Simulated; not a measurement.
Records of electronic-structure calculations.

## GaCu2SnSe4, from a guessed structure to a relaxed one

It takes space group I-4 (No. 82, tetragonal). The conventional cell has a = 5.706 Å, b = 5.706 Å, c = 11.568 Å, α = 90.00°, β = 90.00°, γ = 90.00°. Sn has 4 Se at 2.73 Å nearest. Nearest to Se lie 2 Cu at 2.37 to 2.41 Å and 1 Ga at 2.45 Å and 1 Sn at 2.73 Å. Nearest to Ga lie 4 Se at 2.45 Å. Nearest to Cu lie 4 Se at 2.37 Å. Nearest to Cu lie 4 Se at 2.41 Å. Farther neighbours and most contacts between anions are not listed.

```xyz
8
Lattice="-2.8532 2.8532 5.7842 2.8532 -2.8532 5.7842 2.8532 2.8532 -5.7842" Properties=species:S:1:pos:R:3 pbc="T T T"
Sn    0.0000    0.0000    5.7842
Se    4.4224    1.2482    1.5590
Se   -1.5692    1.6050    7.3432
Se    1.2482    1.2840   -1.5590
Se    1.6050    1.5692    4.2252
Ga    0.0000    2.8532    2.8921
Cu    0.0000    0.0000    0.0000
Cu    2.8532    0.0000    2.8921
```

```yaml
method: DFT, PBEsol, plane-wave PAW, files of the set soft_1, scalar-relativistic, ferromagnetic start, cell and ions relaxed at zero pressure; PAW set soft_1
program: unnamed code
settings: cutoff 420 eV, 7×7×7 k-mesh, Fermi-Dirac occupations, smearing width 0.05 eV, collinear spin, PAW set soft 1, starting moments 0 0 0 0 0 0 0.6 0.6 μB
cost: 1 run, 3.3 min in all on 4 threads of Intel Xeon Platinum 8488C (Sapphire Rapids), shared host (the runs of this entry)
notes: The program’s warnings: seeded moment not kept.
space_group_relaxed: I-4
conventional_cell: a = 5.706, b = 5.706, c = 11.568 Å; α = 90.0°, β = 90.0°, γ = 90.0°
volume_per_atom: 23.54 Å³ (guess 23.79)
total_moment: 0.00 μB in the cell of 8 atoms
```

GaCu2SnSe4 relaxes to I-4 with a = 5.706, b = 5.706 and c = 11.568 Å. The guessed volume was near the relaxed one.

[Logs are printed without paths, hosts, clocks, repeated set-up lines and the standing remarks that a program may print on its own settings, such as how far it seeks lower states.]

[Hosts, paths, dates, database ids (printed as entryN), source tags and the programs' standing remarks are cut or masked in the printed files.]
